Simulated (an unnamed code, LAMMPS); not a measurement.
# Water on h-BN at 330 K (139 atoms): cheaper and dearer calculations compared, part 3 of 3

Aim: see how far forces, energy, pressure and gap of water on h-BN at 330 K (139 atoms) move when the settings change, and what each change costs. A setting counts as converged where the r.m.s. difference of forces stays under 1 % of the r.m.s. force.

unnamed code; Kohn-Sham DFT, PBE+D3(BJ), PAW (set soft_2), plane waves.

The cell: 32 B, 32 N, 25 O and 50 H. The network of contacts between molecules at the start is that of the classical potential that made the cell. The Brillouin zone is sampled at Γ only, in a cell whose shortest periodic width is 9 Å.

So far. Step 7 (Charge -1 (smearing 0.025 eV, spin polarised)): Forces differ from the reference by 56 meV/Å r.m.s., 13 % of their size. It took 1.5 times the reference's time (shared host, so rough). The charged cell sits on a uniform background, and 2 levels, counted over both spins, are partly filled, with a moment of 0.00 μB; smearing, self-interaction or a start without moments can each leave the charge so.

### 9. Support functions low

The cell is solved in localised support functions.

This step: Kohn-Sham DFT, PBE+D3(BJ), PAW (set soft_2), localised support functions (low) (unnamed code).

Contents of input.yaml:

```yaml
crystal:
  lattice:
    - [10.0, 0.0, 0.0]
    - [0.0, 8.66025, 0.0]
    - [0.0, 0.0, 15.41159]
  atoms:
    [... the 139 atom lines of step 3 ...]
kpoints:
  mp_grid: { grid: [1, 1, 1] }
hamiltonian:
  xc: pbe
  dispersion: d3bj
scf:
  occupations: { method: gaussian, width: 0.05 }
  eigensolver: { kind: { support_functions: { accuracy: low } } }
  mixing: { beta: 0.4 }
  max_iter: 150
output:
  forces: true
  stress: true
  populations: true
  dos:
    method: { smearing: { sigma: 0.15 } }
    de: 0.1
    projected:
      site_lists:
        B: [B]
        H: [H]
        "N": ["N"]
        O: [O]
        solid: [0, 1, 2, 3, 4, 5, 6, 7, 8, 9, 10, 11, 12, 13, 14, 15, 16, 17, 18, 19, 20, 21, 22, 23, 24, 25, 26, 27, 28, 29, 30, 31, 32, 33, 34, 35, 36, 37, 38, 39, 40, 41, 42, 43, 44, 45, 46, 47, 48, 49, 50, 51, 52, 53, 54, 55, 56, 57, 58, 59, 60, 61, 62, 63]
        liquid: [64, 65, 66, 67, 68, 69, 70, 71, 72, 73, 74, 75, 76, 77, 78, 79, 80, 81, 82, 83, 84, 85, 86, 87, 88, 89, 90, 91, 92, 93, 94, 95, 96, 97, 98, 99, 100, 101, 102, 103, 104, 105, 106, 107, 108, 109, 110, 111, 112, 113, 114, 115, 116, 117, 118, 119, 120, 121, 122, 123, 124, 125, 126, 127, 128, 129, 130, 131, 132, 133, 134, 135, 136, 137, 138]
  eigenvalues: true
```

On the command line:

```console
$ dft run input.yaml --threads 8 --pin off --max-ram 15872MiB --backend cpu --events-out ev --progress --plain --runs-dir out
```

Numbers of over 12 decimals in the logs are rounded to 6 here.

Output:

```text
Warning: scf.eigensolver.kind.support_functions: disabling space-group detection — the functions' gradient is summed over unrotated k-points, so no spatial operation reduces the k-mesh or symmetrises the density; time reversal is kept, so that k and −k are solved as one point where they differ and the mesh holds both, and exact exchange and, on two spinor components, a DFT+U term hold to it where the run has them: [...]
settings of this run that can trade accuracy for cost: scf.eigensolver.kind.support_functions; scf.eigensolver.kind.support_functions.accuracy: low [...]
[...]
Crystal: 139 atoms, lattice volume = 1334.682 Å³
Basis set: ecut = 420 eV, 26135 PW (Γ), exchange–correlation on 144×128×240 points (8 copies of the dense FFT grid, shifted against one another)
Bands: 274, of which v1, the nominal top of the filled ones, is band 228 counted from 1 (227 counted from 0)
Symmetry: 1 space group operations
k-points: 1
[...]
SCF iter   1: F=—  HF=-32353.917339 eV  |F-HF|=—  |Δ(HF+E_count)|=         —  Δρ=1.02e-1  dr2=1.26e2  ethr=1.00e-1
[...]
SCF iter  13: F=—  HF=-32355.794629 eV  |F-HF|=—  |Δ(HF+E_count)|=   1.35e-3  Δρ=6.50e-5  dr2=7.03e-5  ethr=5.48e-8  κ⁻¹=4.8e-5(r=7)
SCF iter  14: F=-32355.796523 eV  HF=-32355.796518 eV  |F-HF|=4.66e-6  |Δ(HF+E_count)|=   1.89e-3  Δρ=2.68e-5  dr2=9.40e-6  ethr=1.54e-8
SCF 1 converged in 14 iterations: F = -32355.809360 eV  dr2 = 9.40e-6
[...]
output.dos: on the support functions the solved levels are converged up to 5.134 eV from the Fermi level, so that the curves end at 4.312 eV, below the run's highest bands: a larger scf.n_extra_bands or scf.max_iter (beside forces or a stress its default or more) can extend them
SCF converged after 14 iterations
Stability not checked: this state was not tested for a lower state beside it, because the mixer in use, unlike msr1, does not test its closes by its own steps (another_mixer; see scf.mixing.algorithm and scf.lower_state_search)
Free energy (F): -32355.809360 eV
[...]
Internal energy: -32355.809360 eV  (E = F + TS)
E sigma→0 (E₀):  -32355.809360 eV
Fermi energy:    2.933314 eV
[...]
Σ components = -32355.809360   (vs F -32355.809360, Δ=0.00e0)
--- Forces (eV/Å), atoms counted from 1 ---
  atom   1  B     -0.04268212     0.24886337     0.16585979
  atom   2  N     -0.10216000    -0.13633067    -0.06824334
  atom   3  B      0.08105748     0.16307621     0.05878250
  atom   4  N      0.00733996    -0.13163642    -0.07872889
[...]
atom 139  H     -0.30997981    -0.15258116     0.15141318
  max |Σ_I F_I| component: 6.66e-3 eV/Å
--- Stress (GPa, compression-positive) ---
       -0.452033       0.100538      -0.120864
        0.100546      -0.166707       0.166095
       -0.120868       0.166093      -1.221256
  P = ⅓ Tr σ = -0.6133 GPa (-6.133 kbar)
--- Band table (eV) ---
[...]
--- Löwdin populations: 139 sites ---
  site symbol       q [e]
     0      B      2.6148
     1      N      5.3473
     2      B      2.5990
[...]
138      H      0.6162
  spilling = 0.009165 (of n_electrons = 456.000000)
[...]
```

Elapsed: 62 s, on 8 threads of Intel Xeon Platinum 8488C (Sapphire Rapids), shared host; peak memory 2.9 GiB.

The program notes that the band table was not solved further than the SCF left it and it switched symmetry off.

Keys that differ from the reference: support_functions.accuracy = "low", scf.max_iter = 150 and scf.mixing.beta = 0.4.

Forces differ from the reference by 8.9 meV/Å r.m.s., 2.2 % of their size, over a tolerance of 1 %; the energy by -4.7 meV/atom and the pressure by -0.040 GPa. It took 62 s and 14 cycles; the reference's time can't be set against it, since the two runs asked for unlike analyses.

### 10. Another try, on a changed input

The input is spoilt on purpose; the run shows how that looks.

This step: Kohn-Sham DFT, PBE+D3(BJ), PAW (set soft_2), plane waves (unnamed code).

input.yaml, the sections that differ from step 9:

```yaml
scf:
  occupations: { method: fermi_dirac, width: 0.3 }
  n_extra_bands: 0
  max_iter: 80
output:
  forces: true
# crystal, kpoints, hamiltonian: as in step 9
```

Output:

```text
Error: inconsistent input (scf.n_extra_bands, scf.occupations.method): n_bands = 228 leaves no empty band above the 228 bands per channel that the deck's 456 electrons occupy, and the occupations search for the Fermi level (a smearing at a finite width, or tetrahedra): [...]
```

Run time: 0.04 s. Hardware: 8 threads; peak memory 0.093 GiB.

The run ended with an error.

The program's message: “Error: inconsistent input (scf.n_extra_bands, scf.occupations.method): n_bands = 228 leaves no empty band above the 228 bands per channel that the deck's 456 electrons occupy, and the occupations sear …”

The fault in the input: too few bands (scf.n_extra_bands = 0, scf.occupations.method = "fermi_dirac" and scf.occupations.width = 0.3). The fix is to take out scf.n_extra_bands.

### 11. The ladder side by side

Each row is set against the plane-wave reference (Kohn-Sham DFT, PBE+D3(BJ), PAW (set soft_2), plane waves; r.m.s. force component 0.414 eV/Å). Energies are set beside the reference only for runs with its functional, potentials and electron count. The program adds a Pulay correction for the finite basis to its stress, so pressure follows the cutoff otherwise than in a code without one. Times are for 8 threads of Intel Xeon Platinum 8488C (Sapphire Rapids), shared host. The reference's time includes grids, which some other runs skip.

| run | Δ force, r.m.s. (meV/Å) | share of r.m.s. force (%) | Δ energy (meV/atom) | Δ pressure (GPa) | Δ gap (eV) | cycles | time | host memory (GiB) |
| --- | --- | --- | --- | --- | --- | --- | --- | --- |
| reference | - | - | - | - | - | 9 | 8.4 s | 1.8 |
| functional PBEsol+D3(BJ) | 80.6 | 19.5 | - | -1.06 | 0.0184 | 9 | 7.3 s | 1.8 |
| norm-conserving potentials (1240 eV) | 17.0 | 4.11 | - | -0.0363 | -0.0059 | 12 | 35 s | 6.2 |
| cutoff 600 eV | 6.25 | 1.51 | -3.91 | -0.0229 | 3.0e-4 | 9 | 11 s | 2.7 |
| charge -1 (smearing 0.025 eV, spin polarised) | 55.9 | 13.5 | - | - | - | 14 | 13 s | 2.7 |
| functional RPBE+D3(BJ) | 47.3 | 11.4 | - | -0.269 | 0.182 | 9 | 8.8 s | 1.8 |
| support functions low | 8.93 | 2.15 | -4.75 | -0.0397 | 4.0e-4 | 14 | 62 s | 2.9 |

### 12. What the reference run shows

The comparisons rest on this run, so its electronic structure is set out here.

Length of the force by element:

| element | coordination | atoms | mean length of the force (eV/Å) | spread | least | most |
| --- | --- | --- | --- | --- | --- | --- |
| B | all | 32 | 0.197 | 0.0923 | 0.0357 | 0.448 |
| H | all | 50 | 0.962 | 0.360 | 0.135 | 1.51 |
| N | all | 32 | 0.174 | 0.0704 | 0.0167 | 0.382 |
| O | all | 25 | 0.729 | 0.338 | 0.154 | 1.57 |

Löwdin charges by element (they lack the spilled electrons, 0.030 e an atom on average):

| element | coordination | atoms | mean charge (e) | spread | least | most |
| --- | --- | --- | --- | --- | --- | --- |
| B | all | 32 | 0.404 | 0.0088 | 0.374 | 0.420 |
| H | all | 50 | 0.390 | 0.0088 | 0.374 | 0.409 |
| N | all | 32 | -0.345 | 0.0028 | -0.349 | -0.337 |
| O | all | 25 | -0.689 | 0.0208 | -0.721 | -0.643 |

By region:

| region | atoms | mean length of the force (eV/Å) |
| --- | --- | --- |
| solid | 64 | 0.185 |
| liquid | 75 | 0.884 |

Density of states as counts of states in windows of 1 eV (from the Fermi level), total and the larger projections:

| from (eV) | to (eV) | total | solid | liquid | N p | O p | B p | H s |
| --- | --- | --- | --- | --- | --- | --- | --- | --- |
| -14 | -11 | 0.0 | 0.0 | 0.0 | 0.0 | 0.0 | 0.0 | 0.0 |
| -11 | -10 | 19.7 | 14.7 | 4.8 | 10.0 | 3.3 | 1.6 | 1.5 |
| -10 | -9 | 46.7 | 13.1 | 33.0 | 8.3 | 23.1 | 3.1 | 9.8 |
| -9 | -8 | 35.5 | 23.8 | 11.5 | 15.5 | 8.1 | 3.9 | 3.3 |
| -8 | -7 | 11.1 | 10.3 | 0.7 | 6.4 | 0.6 | 2.5 | 0.1 |
| -7 | -6 | 38.0 | 20.2 | 17.4 | 13.0 | 13.8 | 5.4 | 1.8 |
| -6 | -5 | 57.3 | 39.3 | 17.6 | 25.8 | 14.8 | 11.9 | 1.2 |
| -5 | -4 | 50.7 | 28.8 | 21.5 | 19.6 | 20.0 | 8.9 | 0.5 |
| -4 | -3 | 52.1 | 14.8 | 36.9 | 11.2 | 36.7 | 3.6 | 0.2 |
| -3 | -2 | 25.8 | 20.8 | 4.9 | 17.8 | 4.8 | 3.0 | 0.0 |
| -2 | -1 | 5.1 | 5.0 | 0.0 | 4.8 | 0.0 | 0.2 | 0.0 |
| -1 | 1 | 0.0 | 0.0 | 0.0 | 0.0 | 0.0 | 0.0 | 0.0 |
| 1 | 2 | 2.0 | 0.1 | 1.7 | 0.0 | 0.1 | 0.0 | 1.2 |
| 2 | 3 | 11.8 | 9.4 | 1.7 | 1.0 | 0.2 | 8.4 | 1.1 |
| 3 | 4 | 21.1 | 15.1 | 4.1 | 1.8 | 0.5 | 12.7 | 2.9 |
| 4 | 5 | 17.6 | 5.3 | 8.9 | 0.9 | 1.2 | 3.6 | 6.2 |

Between -23 and -14 eV lie 114 more states.

The levels nearest the highest filled one (over half full), pooled over k-points and spins:

| level less the highest filled one (eV) | occupation |
| --- | --- |
| -0.647 | 2 |
| -0.627 | 2 |
| -0.226 | 2 |
| -0.212 | 2 |
| -0.0176 | 2 |
| 0 | 2 |
| 3.62 | 0 |
| 4.52 | 0 |
| 4.57 | 0 |
| 4.60 | 0 |
| 4.61 | 0 |
| 4.73 | 0 |

Planar average of the electrostatic potential energy along the normal, with the Fermi level as zero, after a running mean with a triangular window 4 Å wide at its base:

| height (Å) | potential energy (eV) |
| --- | --- |
| 0.0 | -7.84 |
| 0.4 | -6.83 |
| 0.9 | -4.73 |
| 1.3 | -3.10 |
| 1.7 | -2.63 |
| 2.1 | -3.34 |
| 2.6 | -5.15 |
| 3.0 | -7.21 |
| 3.4 | -7.89 |
| 4.0 | -5.75 |
| 4.4 | -3.31 |
| 4.9 | -1.04 |
| 5.3 | 0.68 |
| 5.7 | 1.27 |
| 6.1 | 0.84 |
| 6.6 | 0.22 |
| 7.0 | -0.11 |
| 7.4 | -0.17 |
| 7.8 | -0.06 |
| 8.3 | 0.19 |
| 8.7 | 0.41 |
| 9.1 | 0.51 |
| 9.6 | 0.57 |
| 10.0 | 0.57 |
| 10.4 | 0.32 |
| 10.8 | -0.06 |
| 11.3 | -0.42 |
| 11.8 | -0.69 |
| 12.3 | -0.44 |
| 12.7 | 0.22 |
| 13.1 | 0.67 |
| 13.6 | 0.06 |
| 14.0 | -1.57 |
| 14.4 | -3.74 |
| 14.8 | -6.09 |
| 15.3 | -7.71 |

Valence density in the cb plane at fractional x = 0.112, with atoms of N and B and O and H within 0.2 Å of it. It is the smooth field of the valence electrons, not physical close to the nuclei.

Values in e/Å³, 13 rows by 16 columns, each cell a mean:
```
0.2 0.0 0.2 0.6 0.2 0.0 0.0 0.1 0.1 0.1 0.0 0.7 3.6 0.5 0.0 0.2
0.2 0.0 0.2 0.8 0.3 0.0 0.0 0.1 0.1 0.0 0.0 0.4 0.5 0.1 0.0 0.2
0.5 0.1 0.3 2.3 0.6 0.0 0.0 0.0 0.0 0.0 0.0 0.1 0.1 0.0 0.0 0.4
0.6 0.1 0.4 2.6 0.6 0.0 0.0 0.1 0.2 0.1 0.0 0.2 0.3 0.0 0.0 0.5
1.6 0.1 0.1 0.5 0.2 0.0 0.0 0.5 2.7 0.3 0.1 1.4 2.9 0.1 0.0 1.1
2.2 0.1 0.1 0.2 0.1 0.0 0.0 0.5 4.0 0.5 0.0 1.2 3.0 0.1 0.1 1.6
0.6 0.1 0.1 0.6 0.2 0.0 0.0 0.2 1.2 0.1 0.0 0.2 0.3 0.0 0.0 0.4
0.2 0.0 0.2 0.6 0.2 0.0 0.2 0.5 0.2 0.0 0.1 0.3 0.1 0.0 0.0 0.1
0.4 0.1 0.2 1.4 0.4 0.0 1.0 2.6 0.2 0.0 1.0 2.8 0.3 0.0 0.0 0.3
0.5 0.1 0.4 3.0 0.7 0.0 0.5 1.3 0.2 0.0 1.5 3.9 0.2 0.0 0.0 0.4
0.9 0.1 0.2 1.4 0.4 0.0 0.0 0.2 0.1 0.2 0.3 1.1 0.1 0.0 0.0 0.7
2.2 0.1 0.1 0.2 0.1 0.0 0.0 0.0 0.3 0.5 0.1 0.2 0.4 0.1 0.1 1.6
1.5 0.1 0.1 0.3 0.1 0.0 0.0 0.0 0.3 0.3 0.0 0.5 3.8 0.5 0.1 1.0
```
Columns run along c (15.4 Å), rows up along b (8.7 Å). Atoms in or near the plane, at fractional coordinates: N at (0.00, 0.08), B at (0.00, 0.25), N at (0.00, 0.58), B at (0.00, 0.75), N at (0.22, 0.25), B at (0.22, 0.42), N at (0.22, 0.75), B at (0.22, 0.92), O at (0.77, 0.99), H at (0.74, 0.90), O at (0.76, 0.60), O at (0.70, 0.28), H at (0.72, 0.18), O at (0.52, 0.59) and more.

Electrostatic potential energy in the cb plane at fractional x = 0.112, with atoms of N and B and O and H within 0.2 Å of it. With pseudopotentials it is smooth inside the atoms' cores, unlike the true potential.

Ten even steps from '0' (-45 eV) to '9' (7 eV), each cell a mean:
```
89999998523689999999988999999999610289999999
99999997200489999999999999999997324799999999
99999998401589999999999999999997148999999999
78999999745799999999999999999998789999999988
25899999623799999999999999999999999999999973
01799998200499999999999999999999999999999850
03799998401699999999999999999999999999999861
47899999856899999999987789999977767999999986
25899999988999999999972259999976312899999973
02899999999999999999960038999997201799999960
03899999999999999999972149999999534899999961
57999999878899999999983389999999999999999986
89999998523689999999981389999999999999999999
99999997200489999999997899999999999999999999
99999998401589999986689999999988668999999999
78999999745799999852269999999733468999999988
25899999623799999852269999999400489999999973
01799998200499999986678999999400489999999850
03799998401699999999867999999742589999999861
47899999856899999999988999888971289999999986
25899999988999999999999998768986689999999973
02899999999999999999999998878999999999999960
03899999999999999999999999999999854699999961
57999999878899999999999999999999610289999986
```
Columns run along c (15.4 Å; values clipped at the 3rd and 97th percentile), rows up along b (8.7 Å). Atoms in or near the plane, at fractional coordinates: N at (0.00, 0.08), B at (0.00, 0.25), N at (0.00, 0.58), B at (0.00, 0.75), N at (0.22, 0.25), B at (0.22, 0.42), N at (0.22, 0.75), B at (0.22, 0.92), O at (0.77, 0.99), H at (0.74, 0.90), O at (0.76, 0.60), O at (0.70, 0.28), H at (0.72, 0.18), O at (0.52, 0.59) and more.

Mean Löwdin charges: B +0.40, H +0.39, N -0.34, O -0.69 e (they miss 0.92 % of the electrons, so they add up to more than the cell's charge). The largest share in the top eV of filled states is N p (78 % of the projected weight), and in the lowest eV of empty states B p (48 % of the projected weight).

### 13. Structure statistics

These statistics describe the geometry on which the runs were made.

Density 1.55 g/cm³, 9.602 Å³ an atom.

g(r), total and by pair (bins of 0.2 Å):

| r (Å) | total | H-H | H-B | H-N | H-O | B-B | B-N |
| --- | --- | --- | --- | --- | --- | --- | --- |
| 0.90 | 1.74 | 0.00 | 0.00 | 0.00 | 13.40 | 0.00 | 0.00 |
| 1.10 | 1.04 | 0.00 | 0.00 | 0.00 | 8.10 | 0.00 | 0.00 |
| 1.30 | 0.00 | 0.00 | 0.00 | 0.00 | 0.00 | 0.00 | 0.00 |
| 1.50 | 2.60 | 0.00 | 0.00 | 0.00 | 0.00 | 0.00 | 24.50 |
| 1.70 | 0.84 | 4.29 | 0.00 | 0.00 | 2.21 | 0.00 | 0.00 |
| 1.90 | 0.27 | 0.33 | 0.00 | 0.00 | 1.76 | 0.00 | 0.00 |
| 2.10 | 0.31 | 1.52 | 0.00 | 0.00 | 0.88 | 0.00 | 0.00 |
| 2.30 | 0.31 | 2.31 | 0.00 | 0.00 | 0.08 | 0.00 | 0.00 |
| 2.50 | 2.08 | 2.04 | 0.05 | 0.00 | 0.81 | 16.00 | 0.00 |
| 2.70 | 0.48 | 1.67 | 0.09 | 0.09 | 0.77 | 0.00 | 0.00 |
| 2.90 | 1.27 | 1.94 | 0.08 | 0.16 | 1.80 | 0.00 | 6.00 |
| 3.10 | 0.62 | 1.27 | 0.21 | 0.24 | 2.16 | 0.00 | 0.00 |
| 3.30 | 0.78 | 0.84 | 0.36 | 0.34 | 2.85 | 0.00 | 0.73 |
| 3.50 | 0.72 | 1.52 | 0.43 | 0.32 | 2.02 | 0.00 | 0.00 |
| 3.70 | 1.35 | 1.71 | 0.56 | 0.51 | 1.55 | 3.79 | 1.90 |
| 3.90 | 1.34 | 1.34 | 0.51 | 0.57 | 1.09 | 0.00 | 6.80 |
| 4.10 | 0.94 | 1.73 | 0.33 | 0.49 | 1.24 | 0.00 | 2.85 |
| 4.30 | 1.28 | 1.33 | 0.70 | 0.68 | 1.35 | 5.30 | 0.00 |
| 4.50 | 1.08 | 1.50 | 0.58 | 0.55 | 1.06 | 2.54 | 1.27 |
| 4.70 | 0.68 | 1.27 | 0.63 | 0.63 | 1.29 | 0.00 | 0.00 |
| 4.90 | 0.89 | 1.32 | 0.58 | 0.51 | 1.09 | 2.35 | 0.00 |
| 5.10 | 1.50 | 1.44 | 0.69 | 0.64 | 1.50 | 5.50 | 1.94 |
| 5.30 | 1.07 | 1.22 | 0.49 | 0.59 | 1.48 | 0.00 | 3.65 |
| 5.50 | 0.89 | 1.19 | 0.68 | 0.61 | 1.50 | 0.00 | 1.66 |
| 5.70 | 0.82 | 1.16 | 0.64 | 0.67 | 1.32 | 0.00 | 1.50 |
| 5.90 | 0.69 | 1.39 | 0.59 | 0.58 | 1.26 | 0.00 | 0.00 |
| 6.10 | 1.23 | 1.33 | 0.62 | 0.63 | 1.23 | 2.61 | 2.67 |
| 6.30 | 0.98 | 1.28 | 0.71 | 0.70 | 1.17 | 0.00 | 2.53 |

Bonds by pair of elements; cutoffs follow the first minimum of g(r), held within bounds set by covalent radii, and pairs that aren't listed don't count as bonded:

| pair A-B | cutoff (Å) | bonds | mean length (Å) | spread (Å) | shortest (Å) | B about A | A about B |
| --- | --- | --- | --- | --- | --- | --- | --- |
| H-O | 1.21 | 50 | 1 | 0 | 1 | 1 | 2 |
| B-N | 1.82 | 96 | 1.44 | 0 | 1.44 | 3 | 3 |

How many atoms have how many bonded neighbours:

| element | mean | 1 | 2 | 3 |
| --- | --- | --- | --- | --- |
| B | 3 | 0 | 0 | 32 |
| H | 1 | 50 | 0 | 0 |
| N | 3 | 0 | 0 | 32 |
| O | 2 | 0 | 25 | 0 |

Hydrogen bonds between water molecules (O–O under 3.5 Å, H–O···O angle under 30°):

| hydrogen bonds to other water | molecules |
| --- | --- |
| 0 | 0 |
| 1 | 1 |
| 2 | 3 |
| 3 | 13 |
| 4 | 8 |

Rings of the network by King's shortest-path rule, up to 12 atoms, one path for each pair of neighbours; H, halogens, alkali and alkaline-earth atoms are left out, and the last column divides by all other atoms, bonded or not:

| ring size (atoms) | rings | per network atom |
| --- | --- | --- |
| 6 | 32 | 0.36 |

Counting bonds as in the table, all B atoms have 3, all H atoms have 1, all N atoms have 3 and all O atoms have 2 bonded neighbours. The 25 water molecules hold 3.12 hydrogen bonds each to other water on average, with a mean O–O distance of 2.84 Å. All rings counted have 6 atoms.

Local excerpt of 13 atoms (numbers count through the whole input) about O131, which bears the longest force; x, y, z are measured from there.

| atom | x | y | z | distance (Å) | bonds | Löwdin charge (e) | Fx | Fy | Fz (eV/Å) |
| --- | --- | --- | --- | --- | --- | --- | --- | --- | --- |
| O131 | 0.00 | 0.00 | 0.00 | 0.00 | 2 | -0.68 | 0.20 | 1.15 | -1.05 |
| H133 | -0.14 | 0.57 | -0.81 | 1.00 | 1 | 0.40 | 0.04 | -0.71 | 1.08 |
| H132 | -0.88 | -0.14 | 0.46 | 1.00 | 1 | 0.38 | -0.06 | 0.03 | -0.12 |
| H78 | 0.83 | -1.62 | -0.22 | 1.83 | 1 | 0.38 | -1.00 | -1.03 | 0.13 |
| H120 | 1.69 | 0.02 | 0.80 | 1.86 | 1 | 0.39 | 0.65 | -0.51 | -0.57 |
| O104 | -2.25 | -0.44 | 1.35 | 2.67 | 2 | -0.66 | -0.45 | 0.76 | -0.27 |
| O77 | 0.61 | -2.59 | -0.18 | 2.67 | 2 | -0.71 | 0.15 | -0.02 | -0.02 |
| H79 | -0.38 | -2.71 | -0.10 | 2.74 | 1 | 0.38 | 0.65 | 0.77 | -0.24 |
| O119 | 2.62 | -0.33 | 0.84 | 2.77 | 2 | -0.72 | 0.12 | -0.24 | -0.46 |
| H121 | 2.81 | -0.87 | 0.02 | 2.94 | 1 | 0.38 | -0.70 | 0.76 | 1.06 |
| H130 | -1.32 | 0.68 | 2.62 | 3.01 | 1 | 0.39 | 0.56 | 0.54 | 0.25 |
| H106 | -2.93 | 0.13 | 0.89 | 3.06 | 1 | 0.39 | 0.48 | -0.56 | 0.61 |
| H105 | -2.47 | -1.41 | 1.20 | 3.09 | 1 | 0.39 | 0.29 | 0.58 | -0.27 |

The column of bonds counts only the pairs H-O within 1.21 Å, B-N within 1.82 Å; other neighbours, such as metal atoms beside each other in a compound, aren't counted, and periodic images can show an atom twice.

### 14. What came out

```yaml
free_energy_per_atom: -232.7709 eV/atom
pressure: -0.5736 GPa
r_m_s_force_component: 0.4142 eV/Å
spacing_of_highest_filled_and_lowest_empty_level: 3.624 eV
wall_time_of_the_7_dft_runs: 2.4 min
```

Tightening the reference moves its forces by 1.5 % with a cutoff of 600 eV, so it isn't converged in the basis. No finished run tests a denser k-mesh on its own, so convergence there is open. Of the other numerical variants, support functions low (2.2 %) lies over 1 %. Among the changes of functional, dispersion, potentials or spin set against this reference, functional PBEsol+D3(BJ) moves the forces most, by 81 meV/Å r.m.s. (19 %). At 139 atoms the run with support functions low takes roughly 7.4 times the time of plane waves (whose run also made extra analyses, so the like-for-like ratio is larger), in 14 SCF cycles against 9. Differences between support functions and plane waves include what basis error the plane-wave run still has.

The highest filled and lowest empty levels differ by 3.62 eV at Γ alone; the mesh holds the band edges only if they fold onto it, so the gap at this level can be narrower or closed, while semilocal functionals tend to narrow gaps against experiment. Counting bonds as in the table, all B atoms have 3, all H atoms have 1, all N atoms have 3 and all O atoms have 2 bonded neighbours. The 25 water molecules hold 3.12 hydrogen bonds each to other water on average, with a mean O–O distance of 2.84 Å.

Caveats: In the spin-polarised runs the search for a state of lower energy was switched off. The force components of 0.41 eV/Å r.m.s. come partly from thermal motion and partly from the difference between the classical potential and DFT, above all in bond lengths inside molecules. The pressure of a single frame lacks the kinetic term. Charged cells carry a uniform neutralising background, with no correction for images.

[Logs are printed without paths, hosts, clocks, repeated set-up lines and the standing remarks that a program may print on its own settings, such as how far it seeks lower states.]

[Hosts, paths, dates, database ids (printed as entryN), source tags and the programs' standing remarks are cut or masked in the printed files.]
